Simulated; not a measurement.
# What other settings do to the phonons of BiSb (model cell, started as layered BN type)

Which inputs matter for the phonons of BiSb (model cell, started as layered BN type), and which break the run?

Calculated with an electronic-structure code; DFT PBEsol, scalar-relativistic, plane waves, PAW.

This is a report of a sequence of runs, with most program output left out.

The structure was built from a prototype and need not be the compound's stable phase.

### 1. The starting structure

Symmetry: P6_3/mmc, No. 194, hexagonal system. Conventional cell: a = 5.302 Å, b = 5.302 Å, c = 6.390 Å, α = 90.00°, β = 90.00°, γ = 120.00°. Nearest to Sb lie 5 Bi at 3.06 to 3.19 Å. Nearest to Bi lie 5 Sb at 3.06 to 3.19 Å. Farther neighbours are not listed.

### 2. Modes at Γ

The cell comes from relaxations at this level that are not shown. The zone centre comes first: it holds the modes that light can see, as far as symmetry allows. No field response is asked, since the mesh shows no gap.

input.yaml reads:

```yaml
crystal:
  lattice:
    - [5.3016348868, -3.0982e-06, 0.0]
    - [-2.6508147603, 4.5913520427, 0.0]
    - [0.0, 0.0, 6.3896325225]
  atoms:
    - { symbol: Sb, position: [0.3333333333, 0.6666666667, 0.25] }
    - { symbol: Sb, position: [0.6666666667, 0.3333333333, 0.75] }
    - { symbol: Bi, position: [0.6666666667, 0.3333333333, 0.25] }
    - { symbol: Bi, position: [0.3333333333, 0.6666666667, 0.75] }
kpoints:
  mp_grid: { grid: [12, 12, 6] }
hamiltonian:
  xc: pbesol
scf:
  occupations: { method: methfessel_paxton, width: 0.2 }
output:
  eigenvalues: true
phonons:
  method: dfpt
```

On the command line:

```
dft run input.yaml --threads 4 --pin off --max-ram 7168MiB --backend cpu --events-out ev --progress --plain --runs-dir out
```

Wall time 2.8 min (4 threads of Arm Neoverse V2, shared host); peak memory 4.4 GiB; 11 min of CPU time.

This step gave:

```yaml
volume_per_atom: 38.88 Å³
gap_on_the_k_mesh: 0 eV
sum_rule_residual_before_enforcement: 3.12e-5 eV/Å²
point_group: 6/mmm
highest_optical_mode_at_the_zone_centre_no_lo_to_term: 117.5 cm⁻¹
lowest_optical_zone_centre_mode: -81.1 cm⁻¹
```

Patterns of degenerate modes are one choice out of their space. Modes at Γ, with each element's share of the kinetic energy (negative means imaginary):

```tsv
mode	frequency (cm⁻¹)	symmetry	Sb %	Bi %
1	-81.1	A2u	63	37
2	-15.4	E2g	39	61
3	-15.4	E2g	39	61
4	0.0	acoustic	37	63
5	0.0	acoustic	37	63
6	0.0	acoustic	37	63
7	40.2	B1g	32	68
8	93.3	B1g	68	32
9	98.7	E2g	61	39
10	98.7	E2g	61	39
11	117.5	E1u	63	37
12	117.5	E1u	63	37
```

Displacements in mode 1 (-81.1 cm⁻¹), the largest set to 1:
```
Sb1  0.00  0.00  1.00
Sb2  0.00  0.00  1.00
Bi3  0.00  0.00 -0.58
Bi4  0.00  0.00 -0.58
```

Displacements in mode 7 (40.2 cm⁻¹), the largest set to 1:
```
Sb1  0.00  0.00 -0.90
Sb2  0.00  0.00  0.90
Bi3  0.00  0.00  1.00
Bi4  0.00  0.00 -1.00
```

Before it was imposed, the acoustic sum rule was missed by 3.1e-5 eV/Å². Small misses are needed for a sound result but don't prove that mesh and cutoff are converged. The lowest optical mode is imaginary, 81.1i cm⁻¹, so the energy falls along it.

### 3. Response at finite wavevector

The mesh has a single point along some directions, so zone-edge points there are not solved. Linear response on a 2×2×1 q mesh gives force constants as far as a supercell of that size would.

input.yaml: that of step 2 with these lines changed.

```diff
@@ -20 +20,9 @@
   method: dfpt
+  qmesh: [2, 2, 1]
+  temperatures: { t_max: 1000, t_step: 50 }
+  qpath:
+    path:
+      - [[0.0, 0.0, 0.0], [0.5, 0.0, 0.0], [0.33333333, 0.33333333, 0.0], [0.0, 0.0, 0.0], [0.0, 0.0, 0.5], [0.5, 0.0, 0.5], [0.33333333, 0.33333333, 0.5], [0.0, 0.0, 0.5]]
+      - [[0.5, 0.0, 0.5], [0.5, 0.0, 0.0]]
+      - [[0.33333333, 0.33333333, 0.5], [0.33333333, 0.33333333, 0.0]]
+    npoints: 10
```

The job ended after 6.1 min (4 threads; peak memory 4.1 GiB).

This step gave:

```
sum-rule residual before enforcement                          : 2.39e-5 eV/Å²
lowest mode on the q mesh (acoustic modes at Γ apart)         : -81.1 cm⁻¹
highest frequency at a solved wavevector (no LO-TO term at Γ) : 117.5 cm⁻¹
```

Frequencies (cm⁻¹) solved at each irreducible wavevector; negative means imaginary. Frequencies by wavevector, by row:

```tsv
q in reciprocal lattice units	star	mode 1	mode 2	mode 3	mode 4	mode 10	mode 11	mode 12
0 0 0	1	-81.1	-15.4	-15.4	0	98.7	117.5	117.5
0 -0.5 0	3	-9.4	23.5	25.5	36.2	97.5	105.7	107.2
```

Symmetry leaves 2 wavevectors to solve. The lowest mode among them, the acoustic zeros apart, lies at Γ and is imaginary, 81.1i cm⁻¹, so the energy falls along it.

### 4. Test: field response on

The change under test: field response on. The response to a static field needs a gap. Against the base run the input also has no q mesh and a cap on SCF iterations.

input.yaml, the sections that differ from step 3:

```yaml
scf:
  occupations: { method: methfessel_paxton, width: 0.2 }
  max_iter: 70
phonons:
  method: dfpt
  dielectric: true
  rigid_motions: translations
# crystal, kpoints, hamiltonian, output: as in step 3
```

Run time: 21 s. Hardware: 4 threads; peak memory 1.1 GiB.

The run ended with an error after its SCF cycle had converged; no result of it is taken.

The fault put into the input: a field response asked of a metal.

### 5. Test: a typed displacement of 0.03 Å

The change under test: a typed displacement of 0.03 Å. A short step drowns in force noise and a long one picks up anharmonic terms. Against the base run the input also has finite displacements, to which this key belongs, in place of linear response, in the unit cell.

input.yaml: that of step 4 with these lines changed.

```diff
@@ -16,3 +16,2 @@
   occupations: { method: methfessel_paxton, width: 0.2 }
-  max_iter: 70
 output:
@@ -20,4 +19,4 @@
 phonons:
-  method: dfpt
-  dielectric: true
-  rigid_motions: translations
+  method: fd
+  supercell: [1, 1, 1]
+  amplitude: 0.03
```

Wall time 1.8 min (4 threads); peak memory 1.3 GiB.

Numbers from this step:

| Quantity | Value |
| --- | --- |
| sum-rule residual before enforcement | 4.08e-4 eV/Å² |
| highest optical mode at the zone centre (no LO-TO term) | 117.6 cm⁻¹ |
| lowest optical zone-centre mode | -80.84 cm⁻¹ |

Patterns of degenerate modes are one choice out of their space. The modes at Γ (shares of kinetic energy by element, %) (negative means imaginary):

```tsv
mode	frequency (cm⁻¹)	symmetry	Sb %	Bi %
1	-80.8	A2u	63	37
2	-15.3	E2g	39	61
3	-15.3	E2g	39	61
4	0.0	acoustic	37	63
5	0.0	acoustic	37	63
6	0.0	acoustic	37	63
7	40.1	B1g	32	68
8	93.5	B1g	68	32
9	99.1	E2g	61	39
10	99.1	E2g	61	39
11	117.6	E1u	63	37
12	117.6	E1u	63	37
```

With finite displacements and a typed displacement of 0.03 Å in place of linear response, the modes at Γ move by up to 0.4 cm⁻¹.

### 6. Test: a typed displacement of 0.01 Å

The change under test: a typed displacement of 0.01 Å. A short step drowns in force noise and a long one picks up anharmonic terms. Against the base run the input also has finite displacements, to which this key belongs, in place of linear response, in the unit cell.

input.yaml: that of step 5 with these lines changed.

```diff
@@ -21,2 +21,2 @@
   supercell: [1, 1, 1]
-  amplitude: 0.03
+  amplitude: 0.01
```

Elapsed: 94 s, on 4 threads; peak memory 1.3 GiB.

This step gave:

| Item | Value |
| --- | --- |
| sum-rule residual before enforcement | 4.64e-5 eV/Å² |
| highest optical mode at the zone centre (no LO-TO term) | 117.5 cm⁻¹ |
| lowest optical zone-centre mode | -81.07 cm⁻¹ |

Patterns of degenerate modes are one choice out of their space. Modes at Γ, with each element's share of the kinetic energy (negative means imaginary):

```tsv
mode	frequency (cm⁻¹)	symmetry	Sb %	Bi %
1	-81.1	A2u	63	37
2	-15.4	E2g	39	61
3	-15.4	E2g	39	61
4	0.0	acoustic	37	63
5	0.0	acoustic	37	63
6	0.0	acoustic	37	63
7	40.2	B1g	32	68
8	93.3	B1g	68	32
9	98.8	E2g	61	39
10	98.8	E2g	61	39
11	117.5	E1u	63	37
12	117.5	E1u	63	37
```

With finite displacements and a typed displacement of 0.01 Å in place of linear response, the modes at Γ move by less than 0.1 cm⁻¹.

### 7. What came out

| Property | Result |
| --- | --- |
| highest optical mode at the zone centre (no LO-TO term), base | 118 cm⁻¹ |
| lowest optical zone-centre mode, base | -81.1 cm⁻¹ |
| highest optical mode at the zone centre (no LO-TO term), a typed displacement of 0.03 Å | 118 cm⁻¹ |
| lowest optical zone-centre mode, a typed displacement of 0.03 Å | -80.8 cm⁻¹ |
| highest optical mode at the zone centre (no LO-TO term), a typed displacement of 0.01 Å | 118 cm⁻¹ |
| lowest optical zone-centre mode, a typed displacement of 0.01 Å | -81.1 cm⁻¹ |

**Reading.** With field response on the run ended with an error: a field response asked of a metal. With finite displacements and a typed displacement of 0.03 Å in place of linear response, the modes at Γ move by up to 0.4 cm⁻¹. With finite displacements and a typed displacement of 0.01 Å in place of linear response, the modes at Γ move by less than 0.1 cm⁻¹. The base run itself has imaginary modes: it ran to its end, but the structure is not a minimum. The q mesh is too sparse to interpolate, so only the solved wavevectors are given. With no gap, or one that is small against the smearing, the frequencies hang on the k mesh and the smearing, most of all near Kohn anomalies. Spin-orbit coupling is left out, which can matter for the heavy elements here. A phonon run warned that its eigensolver left some bands unconverged in a pass. The starting cell was built on a prototype and not taken from a measurement, so the phase need not exist. These are harmonic frequencies at zero temperature: anharmonic shifts, linewidths and thermal expansion are left out.

[Logs are printed without paths, hosts, clocks, repeated set-up lines and the standing remarks that a program may print on its own settings, such as how far it seeks lower states.]

[Hosts, paths, dates, database ids (printed as entryN), source tags and the programs' standing remarks are cut or masked in the printed files.]
